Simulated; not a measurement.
# Gate voltage at the highest density: 2H-TiCl2 monolayer

A layer charged from two gates alike needs a voltage that grows with the carrier density; the slope is e over the total capacitance.

How it was computed: unnamed code, plane waves with PAW datasets (the program's set soft_2), PBE-D3(BJ); isolated slab, charged sheets 6 Å from the outer atoms behind model barriers, atoms held, Fermi-Dirac smearing of 0.05 eV. The voltage is that of the gates (their mean) against the layer's Fermi level, from the uncharged case, which has a gap of 0.92 eV.

```
  run  added electrons (10¹³ per cm²)  gate voltage (V)
run 1                            0.50              0.55
run 2                            2.00              1.31
run 3                            6.00                 ?
```

**Question.** What value belongs in the row marked “?”, and how far can the other rows tell?

Two rows fix a line: slope = (1.31 − 0.55) / (2.00 − 0.50) = 0.5067, intercept 0.2966. The capacitance is 1.602/0.5067 = 3.16 µF/cm², against 2.95 µF/cm² for plates 6 Å apart in vacuum on both sides; it is the larger, as where the added charge has its centre outside the outer atoms (not examined here). The intercept is mostly the shift of the Fermi level from inside the gap to the band edge. At 6.00 it gives 0.5067 × 6.00 + 0.2966 = 3.34 V, beyond the rows fitted. Rounding of the rows alone allows about ±0.032 V there; two rows can't show whether the line holds.

The run itself gives 3.20 V: a miss of −0.14 V, or 4.4 % of the value. The capacitance rises towards the highest density.

Caveats: The gates are model sheets, not atoms, and low densities sample few k-points.

Wall times in the study that this comes from, which may hold more runs than are used here (PBE-D3(BJ), TiCl2, 3 atoms, cutoff 420 eV), all on 4 threads of AMD EPYC 7R13 (Zen 3), shared host:

| run | charge | k-mesh | wall time |
| --- | --- | --- | --- |
| cell relaxation | 0 | 12×12×1 | 14 s |
| SCF, bands and DOS | 0 | 36×36×1 | 20 s |
| SCF and bands | -0.004542 | 36×36×1 | 23 s |
| SCF and bands | +0.004542 | 36×36×1 | 22 s |
| SCF and bands | -0.018164 | 36×36×1 | 21 s |
| SCF and bands | +0.018164 | 36×36×1 | 23 s |
| SCF, bands and DOS | -0.054494 | 36×36×1 | 21 s |
| SCF, bands and DOS | +0.054494 | 36×36×1 | 23 s |

[Logs are printed without paths, hosts, clocks, repeated set-up lines and the standing remarks that a program may print on its own settings, such as how far it seeks lower states.]
